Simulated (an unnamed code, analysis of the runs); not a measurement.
# Scatterers in a linear Cu chain, part 4 of 5

Wanted: T(E), conductance and thermopower of the chain with each of a few defects.

unnamed code; DFT LDA, plane waves, PAW; relaxation of a chain's period (the session's first sound run).

So far, conductance of the junction (G₀): step 5 (transmission, 14 atoms, spin none, defect H placed at the …) 0.658. Also channels at the energy nearest the Fermi level, one spin: step 3 (the wire at its relaxed period) 1.

**7. Relaxation of the scattering region, 13 atoms, spin collinear, defect one Cu replaced by Re**

This step: DFT LDA, plane waves, PAW; relaxation of a junction in a chain, ends held (unnamed code).

System of this step: linear Cu chain, one Cu replaced by Re. The cell holds 13 atoms: 12 Cu and 1 Re. Cell: a = 7.500 Å, b = 7.500 Å, c = 29.135 Å, α = 90.0°, β = 90.0°, γ = 90.0°. Regions: held atoms, 7 atoms (7 Cu); free atoms, 6 atoms (5 Cu and 1 Re). Vacuum lies along a and b. The structure's axis is c.

6 atoms at the defect are free to relax, while 7 stay where the perfect chain has them, so that the ends still repeat as a lead.

Input file input.yaml:

```yaml
crystal:
  lattice:
    - [7.5, 0.0, 0.0]
    - [0.0, 7.5, 0.0]
    - [0.0, 0.0, 29.1345090925]
  atoms:
    - { symbol: Cu, position: [0.5, 0.5, 0.0] }
    - { symbol: Cu, position: [0.5, 0.5, 0.076020103] }
    - { symbol: Cu, position: [0.5, 0.5, 0.152040207] }
    - { symbol: Cu, position: [0.5, 0.5, 0.22806031] }
    - { symbol: Cu, position: [0.5, 0.5, 0.304080413] }
    - { symbol: Cu, position: [0.5, 0.5, 0.380100517] }
    - { symbol: Re, position: [0.5, 0.5, 0.461989948], spin: 2.0 }
    - { symbol: Cu, position: [0.5, 0.5, 0.54387938] }
    - { symbol: Cu, position: [0.5, 0.5, 0.619899483] }
    - { symbol: Cu, position: [0.5, 0.5, 0.695919587] }
    - { symbol: Cu, position: [0.5, 0.5, 0.77193969] }
    - { symbol: Cu, position: [0.5, 0.5, 0.847959793] }
    - { symbol: Cu, position: [0.5, 0.5, 0.923979897] }
magnetization:
  spin_polarized: true
kpoints:
  mp_grid: { grid: [1, 1, 3] }
scf:
  occupations: { method: fermi_dirac, width: 0.05 }
hamiltonian:
  xc: lda
relax:
  constraints: [{ sites: [0, 1, 2, 3, 10, 11, 12] }]
  f_tol: 0.03
  max_steps: 40
```

Started as:

```console
$ dft run input.yaml --threads 4 --pin off --max-ram 8192MiB --backend cpu --events-out ev --progress --plain --runs-dir out
```

Numbers of over 12 decimals in the logs are rounded to 6 here.

Log:

```text
[...]
Crystal: 13 atoms, lattice volume = 1638.816 Å³
Basis set: ecut = 420 eV, 32049 PW (Γ)
Bands: 147, of which v1, the nominal top of the filled ones, is band 122 counted from 1 (121 counted from 0)
Symmetry: 8 space group operations
k-points: 2 of 3 (time reversal used)
[...]
Starting moments: Σ|m| = 2 μB on 1 of 13 sites
[...]
SCF iter   1: F=—  HF=-89241.592501 eV  |F-HF|=—  |Δ(HF+E_count)|=         —  Δρ=3.52e-2 (↑3.24e-2 ↓3.52e-2)  dr2=5.28e1  dr2_m=3.78e-1  M=2.709 μB ∫|m|=2.929 μB  β_m=0.30  ethr=3.10e-3  ⟨swp⟩=7.0  Hψ=2478  notcnv=0  defer=2
[...]
SCF iter  16: F=-89237.963477 eV  HF=-89237.963492 eV  |F-HF|=1.40e-5  |Δ(HF+E_count)|=   1.09e-5  Δρ=1.83e-5 (↑1.83e-5 ↓1.61e-5)  dr2=1.70e-5  dr2_m=7.04e-7  M=5.184 μB ∫|m|=5.222 μB  ethr=9.26e-9  ⟨swp⟩=2.0  Hψ=2028  notcnv=0
SCF 1 converged in 16 iterations: F = -89237.963477 eV  dr2 = 1.70e-5
[...]
relax step   1: F+E_penalty+E_count = -89237.96347750 eV  Δ(F+E_penalty+E_count) = +0.000e0 eV  max|allowed force component| = 5.395e-1 eV/Å  Δτ_max = 0.0000 Å  (16 SCF iters, dr2 threshold 2.25e-5 eV, accepted)
[...]
Starting moments: Σ|m| = 2 μB on 1 of 13 sites; this step starts from the density that it was given
[...]
SCF iter   7: F=-89237.987930 eV  HF=-89237.987941 eV  |F-HF|=1.15e-5  |Δ(HF+E_count)|=   9.11e-7  Δρ=1.63e-5 (↑1.32e-5 ↓1.63e-5)  dr2=1.27e-5  dr2_m=9.16e-7  M=5.182 μB ∫|m|=5.219 μB  ethr=7.49e-9  ⟨swp⟩=3.0  Hψ=1521  notcnv=0
SCF 2 converged in 7 iterations: F = -89237.987930 eV  dr2 = 1.27e-5
[...]
relax step   2: F+E_penalty+E_count = -89237.98792961 eV  Δ(F+E_penalty+E_count) = -2.445e-2 eV  max|allowed force component| = 2.142e-1 eV/Å  Δτ_max = 0.0378 Å  (7 SCF iters, dr2 threshold 1.82e-5 eV, accepted)
SCF iter   1: F=—  HF=-89237.993400 eV  |F-HF|=—  |Δ(HF+E_count)|=         —  Δρ=6.28e-4 (↑2.07e-4 ↓6.28e-4)  dr2=6.16e-3  dr2_m=1.54e-3  M=5.177 μB ∫|m|=5.215 μB  β_m=0.65  ethr=2.22e-5  ⟨swp⟩=5.0  Hψ=1388  notcnv=0  defer=59
[...]
SCF iter   8: F=-89237.992059 eV  HF=-89237.992059 eV  |F-HF|=8.49e-7  |Δ(HF+E_count)|=   4.71e-7  Δρ=4.83e-6 (↑3.66e-6 ↓4.83e-6)  dr2=1.18e-6  dr2_m=1.18e-7  M=5.181 μB ∫|m|=5.217 μB  ethr=1.18e-9  ⟨swp⟩=3.0  Hψ=1375  notcnv=0
SCF 3 converged in 8 iterations: F = -89237.992059 eV  dr2 = 1.18e-6
relax step   3: F+E_penalty+E_count = -89237.99205863 eV  Δ(F+E_penalty+E_count) = -4.129e-3 eV  max|allowed force component| = 1.265e-2 eV/Å  Δτ_max = 0.0234 Å  (8 SCF iters, dr2 threshold 2.87e-6 eV, accepted)
[...]
SCF iter   7: F=-89237.992060 eV  HF=-89237.992060 eV  |F-HF|=6.37e-8  |Δ(HF+E_count)|=   2.48e-8  Δρ=1.24e-6 (↑6.36e-7 ↓1.24e-6)  dr2=6.53e-8  dr2_m=2.02e-9  M=5.183 μB ∫|m|=5.216 μB  ethr=4.12e-11  ⟨swp⟩=2.0  Hψ=1896  notcnv=0
SCF 4 converged in 7 iterations: F = -89237.992060 eV  dr2 = 6.53e-8
relax step   4: F+E_penalty+E_count = -89237.99205960 eV  Δ(F+E_penalty+E_count) = -9.710e-7 eV  max|allowed force component| = 1.283e-2 eV/Å  Δτ_max = 0.0000 Å  (7 SCF iters, accepted)
SCF converged after 7 iterations
Magnetization: 5.1829 μB (124.0915 up, 118.9085 down)
Absolute magnetization: 5.2213 μB (∫|ρ↑−ρ↓|, with the PAW one-centre terms)
[...]
Per-site moments (μB) at R_I (Å): [(-0.00153422, 0.913608), (-0.00140667, 0.913608), (-0.000146753, 0.913608), (0.00590908, 0.913608), (0.047058, 0.922620), (0.258761, 0.922620), (2.626295, 0.962304), (0.258685, 0.922582), (0.047240, 0.922582), (0.00623509, 0.920771), (-0.000105769, 0.913608), (-0.00130548, 0.913608), (-0.00154133, 0.913608)]
Free energy (F): -89237.992060 eV
[...]
Internal energy: -89237.858055 eV  (E = F + TS)
E sigma→0 (E₀):  -89237.925057 eV
Entropy (-TS):   -0.134004 eV (-10.308 meV/atom)
Fermi energy:    -3.267276 eV
[...]
--- Forces (eV/Å), atoms counted from 1 ---
  atom   1  Cu    -0.00000000     0.00000000    -0.00452386
  atom   2  Cu    -0.00000000     0.00000000    -0.00873352
  atom   3  Cu    -0.00000000    -0.00000000    -0.00493894
  atom   4  Cu     0.00000000     0.00000000     0.11105170
  atom   5  Cu     0.00000000     0.00000000     0.00040925
  atom   6  Cu    -0.00000000    -0.00000000    -0.01282692
  atom   7  Re     0.00000000    -0.00000000     0.00323792
  atom   8  Cu     0.00000000     0.00000000     0.00913776
  atom   9  Cu     0.00000000     0.00000000     0.00109364
  atom  10  Cu     0.00000000    -0.00000000     0.00425378
  atom  11  Cu    -0.00000000    -0.00000000    -0.10782585
  atom  12  Cu     0.00000000     0.00000000     0.00474641
  atom  13  Cu     0.00000000     0.00000000     0.00493644
  max |Σ_I F_I| component: 1.78e-5 eV/Å
--- Relaxed structure (4 steps of the walk, 4 accepted, 0 SCFs on fresh bases) ---
  F+E_penalty+E_count = -89237.99205960 eV   max|allowed force component| = 1.283e-2 eV/Å
  atoms:
    - { symbol: Cu, position: [0.5, 0.5, -1.9230771996204568e-10] }
    - { symbol: Cu, position: [0.5, 0.5, 0.076020] }
    - { symbol: Cu, position: [0.5, 0.5, 0.152040] }
    - { symbol: Cu, position: [0.5, 0.5, 0.228060] }
    - { symbol: Cu, position: [0.5, 0.5, 0.304854] }
    - { symbol: Cu, position: [0.5, 0.5, 0.381624] }
    - { symbol: Re, position: [0.5, 0.5, 0.461696] }
    - { symbol: Cu, position: [0.5, 0.5, 0.541779] }
    - { symbol: Cu, position: [0.5, 0.5, 0.618546] }
    - { symbol: Cu, position: [0.5, 0.5, 0.695324] }
    - { symbol: Cu, position: [0.5, 0.5, 0.771940] }
    - { symbol: Cu, position: [0.5, 0.5, 0.847960] }
    - { symbol: Cu, position: [0.5, 0.5, 0.923980] }
```

Run time: 45 s. Hardware: 4 threads of AMD EPYC 9R45, shared host; peak memory 3.6 GiB; 2.3 min of CPU time.

Step by step:

```csv
step,energy less that of the first step (eV),largest force component (eV/Å)
1,0.0000,0.5395
2,-0.0245,0.2142
3,-0.0286,0.0127
4,-0.0286,0.0128
```

The atoms that moved most (Å):

| atom | dx | dy | dz | length |
| --- | --- | --- | --- | --- |
| Cu8 | 0.000 | 0.000 | -0.061 | 0.061 |
| Cu6 | 0.000 | 0.000 | 0.044 | 0.044 |
| Cu9 | 0.000 | 0.000 | -0.039 | 0.039 |
| Cu5 | 0.000 | 0.000 | 0.023 | 0.023 |
| Cu10 | 0.000 | 0.000 | -0.017 | 0.017 |
| Re7 | 0.000 | 0.000 | -0.009 | 0.009 |

The relaxed structure:

```cif
data_structure
_symmetry_space_group_name_H-M 'P 1'
_symmetry_Int_Tables_number 1
_cell_length_a 7.5000
_cell_length_b 7.5000
_cell_length_c 29.1345
_cell_angle_alpha 90.000
_cell_angle_beta 90.000
_cell_angle_gamma 90.000
_cell_volume 1638.82
loop_
_atom_site_label
_atom_site_type_symbol
_atom_site_fract_x
_atom_site_fract_y
_atom_site_fract_z
_atom_site_occupancy
Cu1 Cu 0.50000 0.50000 0.00000 1
Cu2 Cu 0.50000 0.50000 0.07602 1
Cu3 Cu 0.50000 0.50000 0.15204 1
Cu4 Cu 0.50000 0.50000 0.22806 1
Cu5 Cu 0.50000 0.50000 0.30485 1
Cu6 Cu 0.50000 0.50000 0.38162 1
Re7 Re 0.50000 0.50000 0.46170 1
Cu8 Cu 0.50000 0.50000 0.54178 1
Cu9 Cu 0.50000 0.50000 0.61855 1
Cu10 Cu 0.50000 0.50000 0.69532 1
Cu11 Cu 0.50000 0.50000 0.77194 1
Cu12 Cu 0.50000 0.50000 0.84796 1
Cu13 Cu 0.50000 0.50000 0.92398 1
```

This step gave:

```yaml
energy_at_zero_smearing: -89237.9251 eV
total_moment: 5.183 μB
absolute_moment: 5.221 μB
```

Site moment by atom:

| atom | site moment (μB) |
| --- | --- |
| Cu1 | 0.00 |
| Cu2 | 0.00 |
| Cu3 | 0.00 |
| Cu4 | 0.01 |
| Cu5 | 0.05 |
| Cu6 | 0.26 |
| Re7 | 2.63 |
| Cu8 | 0.26 |
| Cu9 | 0.05 |
| Cu10 | 0.01 |
| Cu11 | 0.00 |
| Cu12 | 0.00 |
| Cu13 | 0.00 |

The largest force component on a free atom ends at 0.013 eV/Å, under the limit of 0.03. Re ends nearest to Cu at 2.33 Å and Cu at 2.33 Å; its sphere holds +2.63 μB.

**8. Transmission, 13 atoms, spin collinear, defect one Cu replaced by Re**

This step: DFT LDA, plane waves, PAW; transmission of a junction in a chain (unnamed code).

The transmission is computed for this geometry, now with spin, unlike the transmission run before, since moments are present or seeded here.

Input file input.yaml:

```yaml
crystal:
  lattice:
    - [7.5, 0.0, 0.0]
    - [0.0, 7.5, 0.0]
    - [0.0, 0.0, 29.1345090925]
  atoms:
    - { symbol: Cu, position: [0.5, 0.5, -2.0e-10] }
    - { symbol: Cu, position: [0.5, 0.5, 0.0760201033] }
    - { symbol: Cu, position: [0.5, 0.5, 0.1520402068] }
    - { symbol: Cu, position: [0.5, 0.5, 0.2280603098] }
    - { symbol: Cu, position: [0.5, 0.5, 0.3048540327] }
    - { symbol: Cu, position: [0.5, 0.5, 0.3816239593], spin: 0.26 }
    - { symbol: Re, position: [0.5, 0.5, 0.4616959819], spin: 2.63 }
    - { symbol: Cu, position: [0.5, 0.5, 0.5417792319], spin: 0.26 }
    - { symbol: Cu, position: [0.5, 0.5, 0.6185460321] }
    - { symbol: Cu, position: [0.5, 0.5, 0.6953236095] }
    - { symbol: Cu, position: [0.5, 0.5, 0.7719396898] }
    - { symbol: Cu, position: [0.5, 0.5, 0.8479597933] }
    - { symbol: Cu, position: [0.5, 0.5, 0.9239798968] }
magnetization:
  spin_polarized: true
kpoints:
  mp_grid: { grid: [1, 1, 5] }
scf:
  occupations: { method: fermi_dirac, width: 0.05 }
hamiltonian:
  xc: lda
output:
  transmission:
    e_range: [-2, 2]
    de: 0.035
    kmesh: [1, 1]
    reduced_basis: true
    leads: [[12, 0]]
  dos: { projected: true, e_range: [-4, 3] }
  write_potential: true
  write_density: true
  volumetric_format: npy
```

Log:

```text
[...]
Crystal: 13 atoms, lattice volume = 1638.816 Å³
Basis set: ecut = 420 eV, 32049 PW (Γ)
Bands: 148, of which v1, the nominal top of the filled ones, is band 122 counted from 1 (121 counted from 0)
Symmetry: 8 space group operations
[...]
k-points: 3 of 5 (time reversal used)
[...]
Starting moments: Σ|m| = 3.15 μB on 3 of 13 sites
[...]
SCF iter   1: F=—  HF=-89242.014473 eV  |F-HF|=—  |Δ(HF+E_count)|=         —  Δρ=3.34e-2 (↑3.22e-2 ↓3.34e-2)  dr2=4.67e1  dr2_m=4.10e-1  M=3.327 μB ∫|m|=4.141 μB  β_m=0.30  ethr=3.10e-3  ⟨swp⟩=7.0  Hψ=3698  notcnv=0  defer=6
[...]
SCF iter  27: F=-89237.997263 eV  HF=-89237.997263 eV  |F-HF|=4.15e-8  |Δ(HF+E_count)|=   6.85e-9  Δρ=8.23e-7 (↑7.45e-7 ↓8.23e-7)  dr2=5.13e-8  dr2_m=1.20e-9  M=5.063 μB ∫|m|=5.179 μB  ethr=4.12e-11  ⟨swp⟩=12.2  Hψ=3495  notcnv=0
SCF 1 converged in 27 iterations: F = -89237.997263 eV  dr2 = 5.13e-8
[...]
transmission: 74 of 444 steps passed
transmission: 111 of 444 steps passed
[...]
transmission: 444 of 444 steps passed
SCF converged after 27 iterations
Magnetization: 5.0627 μB (124.0313 up, 118.9687 down)
Absolute magnetization: 5.1832 μB (∫|ρ↑−ρ↓|, with the PAW one-centre terms)
[...]
Per-site moments (μB) at R_I (Å): [(-0.00861797, 0.913608), (-0.00826557, 0.913608), (-0.00601001, 0.913608), (0.00141495, 0.913608), (0.044348, 0.922620), (0.257523, 0.922620), (2.625614, 0.962304), (0.257459, 0.922582), (0.044559, 0.922582), (0.00172226, 0.920771), (-0.00595933, 0.913608), (-0.00815306, 0.913608), (-0.00863254, 0.913608)]
Free energy (F): -89237.997263 eV
[...]
Internal energy: -89237.869360 eV  (E = F + TS)
E sigma→0 (E₀):  -89237.933312 eV
Entropy (-TS):   -0.127903 eV (-9.839 meV/atom)
Fermi energy:    -3.276320 eV
[...]
--- Band table (eV; the first three rows and the last of 6) ---
  k-point 0 ↑: bands = [... 118 lower, -3.5444, -3.5415, -3.5415, -3.4308, -3.3722, -3.3722, -2.9127, -2.8814, ... 22 higher]
  k-point 1 ↑: bands = [... 118 lower, -3.5455, -3.5238, -3.5238, -3.4304, -3.3761, -3.3761, -3.1356, -2.6253, ... 22 higher]
  k-point 2 ↑: bands = [... 118 lower, -3.5031, -3.4998, -3.4998, -3.4296, -3.3837, -3.3837, -3.3375, -2.3252, ... 22 higher]
  k-point 2 ↓: bands = [... 118 lower, -3.3908, -3.2767, -2.5678, -2.5410, -2.5410, -2.3032, -2.2826, -2.2295, ... 22 higher]
--- Transmission ---
  basis      : 497 plane waves across, 37 finite elements along
  points     : 1, standing for a mesh of 1 x 1
[...]
filled         : 45.1 meV over the level at which it is neutral
    channels       : 1.000000e0 up, 1.000000e0 down
[...]
junction   : crystal 0 to crystal 0, 0.41 to 27.33 Å
    transmission   : 9.967881e-1 up, 9.993220e-1 down
    error estimate : 1.972696e-5 up, 2.848627e-5 down from the reduction of the transverse basis, at the most 1.486891e-3 at -0.705000 eV
    conductance    : 1.3804e14 S/m² at 300 K (1.3961e14 on every other energy)
[...]
resistance     : 7.1776e-4 Ω µm² beyond half of each lead's own
```

The job ended after 73 s (4 threads; peak memory 4.9 GiB; 4.6 min of CPU time).

Numbers from this step:

| Item | Value |
| --- | --- |
| energy at zero smearing | -89237.9333 eV |
| total moment | 5.063 μB |
| absolute moment | 5.183 μB |
| transmission at the energy nearest the Fermi level, spin up | 0.9968 |
| transmission at the energy nearest the Fermi level, spin down | 0.9993 |
| channels at the energy nearest the Fermi level, spin up | 1 |
| channels at the energy nearest the Fermi level, spin down | 1 |
| step of the lead's Hamiltonian | 11.1 meV |
| conductance of the junction | 1.002 G₀ |

The transmission by energy, zero at the Fermi level:

```csv
energy (eV),spin up,spin down
-2.000,0.509,0.625
-1.895,0.486,0.587
-1.790,0.688,0.603
-1.755,0.772,0.697
-1.685,0.866,0.270
-1.615,0.889,0.306
-1.510,0.964,0.214
-1.405,1.29,0.165
-1.300,1.89,0.544
-1.195,2.65,1.15
-1.160,3.15,1.16
-1.125,3.34,1.15
-1.090,3.30,1.15
-0.985,3.18,1.15
-0.915,3.16,1.15
-0.810,3.15,1.14
-0.705,3.07,1.13
-0.600,2.76,1.12
-0.495,2.19,1.10
-0.390,1.64,1.08
-0.285,1.33,1.07
-0.215,1.23,1.07
-0.110,1.14,1.05
-0.005,0.997,0.999
0.100,0.996,1.000
0.205,0.995,1.000
0.310,0.994,1.000
0.415,0.994,1.000
0.485,0.994,0.999
0.590,0.994,0.999
0.695,0.995,0.988
0.800,0.995,1.000
0.905,0.996,0.999
1.010,0.997,0.999
1.115,0.997,0.999
1.185,0.998,0.999
1.290,0.999,0.999
1.395,0.999,0.999
1.500,1.000,0.999
1.605,1.000,0.999
1.710,1.000,0.999
1.815,1.000,0.999
1.885,1.000,0.999
```

Table of open channels of the lead by energy, zero at the Fermi level:

```
energy (eV)  spin up  spin down
     -2.000        3          3
     -1.895        3          3
     -1.790        3          3
     -1.685        3          3
     -1.615        3          3
     -1.510        3          3
     -1.405        3          3
     -1.300        3          3
     -1.195        4          4
     -1.090        4          4
     -0.985        6          6
     -0.915        6          6
     -0.810        6          6
     -0.705        6          6
     -0.600        6          6
     -0.495        4          4
     -0.390        4          4
     -0.285        4          4
     -0.215        4          4
     -0.110        3          3
     -0.005        1          1
      0.100        1          1
      0.205        1          1
      0.310        1          1
      0.415        1          1
      0.485        1          1
      0.590        1          1
      0.695        1          1
      0.800        1          1
      0.905        1          1
      1.010        1          1
      1.115        1          1
      1.185        1          1
      1.290        1          1
      1.395        1          1
      1.500        1          1
      1.605        1          1
      1.710        1          1
      1.815        1          1
      1.885        1          1
```

Projected DOS an atom over height of the atomic layer and energy from the Fermi level. Layers: Cu Cu Cu Cu Cu Re Cu Cu Cu Cu Cu Cu Cu (hydrogen named only where alone); broadened by a Gaussian of 0.15 eV, since few k-points sample the long cell.

Ten even steps from '_' (0.0 states/eV) to '@' (11.1 states/eV), each cell a mean:
```
__________________________
__________--______________
__________##______________
__________==______________
__________________________
__________________________
----::..______..::----::::
==++++--______--**++======
####%%##__..__##%%########
%%####@@......@@####%%####
====--++..::..++--========
::::::----------::::::::::
::::::::##::##::--::::::::
::::::..++..++..::::::::::
....____--..--______......
________==..==____________
________--..--____________
________..__..____________
________......____________
__________________________
__________________________
__________________________
```
Columns: height of the atomic layer (Å) from 2.21 to 29.1; rows upwards: energy from the Fermi level (eV) from -3.98 to 1.47.

The conductance is 1.00 G₀, with 1 spin-up and 1 spin-down channels open in the lead. The lead's Hamiltonian steps by 11.1 meV, which the program lets pass, though it counts in the error estimate.

**9. Landauer integrals, 13 atoms**

This step: Landauer integrals over the computed T(E), interpolated linearly between its energies (analysis of the runs above).

This step gave:

- conductance at 300 K, interpolated from T(E): 1.003 G₀
- thermopower at 300 K: 1.656 μV/K
- Lorenz number over L0: 1.019
- spin polarisation of the transmission: -0.1309 %

T(E) held rigid; rough near sharp steps of T(E). The conductance at 300 K by shift of the leads' level:

```csv
shift of the leads' level (eV),conductance at 300 K (G₀)
-1.6,0.593
-1.4,0.782
-1.2,1.86
-1.0,2.18
-0.8,2.14
-0.6,1.92
-0.4,1.40
-0.2,1.14
0.0,1.00
0.2,0.997
0.4,0.997
0.6,0.996
0.8,0.997
1.0,0.998
1.2,0.998
1.4,0.999
1.6,0.999
```

T(E) held rigid; rough near sharp steps of T(E). Table of thermopower at 300 K by shift of the leads' level:

shift of the leads' level (eV), thermopower at 300 K (μV/K) and a bar from the least value:
```
    -1.65        1.2 #######################
    -1.55       -2.2 #####################
    -1.45      -18.7 ##########
    -1.40      -28.6 ####
    -1.30      -34.4 
    -1.20      -21.5 ########
    -1.10       -3.0 ####################
    -1.05        0.6 ######################
    -0.95        0.7 ######################
    -0.85        0.5 ######################
    -0.75        2.0 #######################
    -0.65        5.8 ##########################
    -0.60        8.4 ###########################
    -0.50       12.4 ##############################
    -0.40       11.6 #############################
    -0.30        7.3 ###########################
    -0.20        4.3 #########################
    -0.15        4.8 #########################
    -0.05        4.6 #########################
     0.05        0.4 ######################
     0.15        0.0 ######################
     0.20        0.0 ######################
     0.30        0.0 ######################
     0.40        0.0 ######################
     0.50        0.0 ######################
     0.60        0.1 ######################
     0.65        0.1 ######################
     0.75       -0.2 ######################
     0.85        0.0 ######################
     0.95        0.0 ######################
     1.05        0.0 ######################
     1.10        0.0 ######################
     1.20        0.0 ######################
     1.30        0.0 ######################
     1.40        0.0 ######################
     1.45        0.0 ######################
     1.55        0.0 ######################
     1.65        0.0 ######################
```

The two levels move by half the bias each and T(E) is held rigid. The current from the zero-bias T(E) by bias:

| bias (V) | current from the zero-bias T(E) (μA) |
| --- | --- |
| 0.000 | 0 |
| 0.100 | 7.79 |
| 0.200 | 15.7 |
| 0.300 | 23.8 |
| 0.400 | 32.0 |
| 0.500 | 40.4 |
| 0.600 | 48.9 |
| 0.700 | 57.6 |
| 0.800 | 66.7 |
| 0.900 | 76.2 |
| 1.000 | 86.2 |
| 1.100 | 96.8 |
| 1.200 | 108 |
| 1.300 | 119 |
| 1.400 | 131 |
| 1.500 | 143 |
| 1.600 | 155 |
| 1.700 | 167 |
| 1.800 | 180 |
| 1.900 | 192 |
| 2.000 | 204 |

The thermopower is 1.66 μV/K. The Lorenz ratio is 1.02, where the Wiedemann-Franz law gives 1. Moving the level by up to 0.1 eV either way gives 0.097 to 6.2 μV/K.

[end of part 4 of 5]

[Logs are printed without paths, hosts, clocks, repeated set-up lines and the standing remarks that a program may print on its own settings, such as how far it seeks lower states.]

[Hosts, paths, dates, database ids (printed as entryN), source tags and the programs' standing remarks are cut or masked in the printed files.]
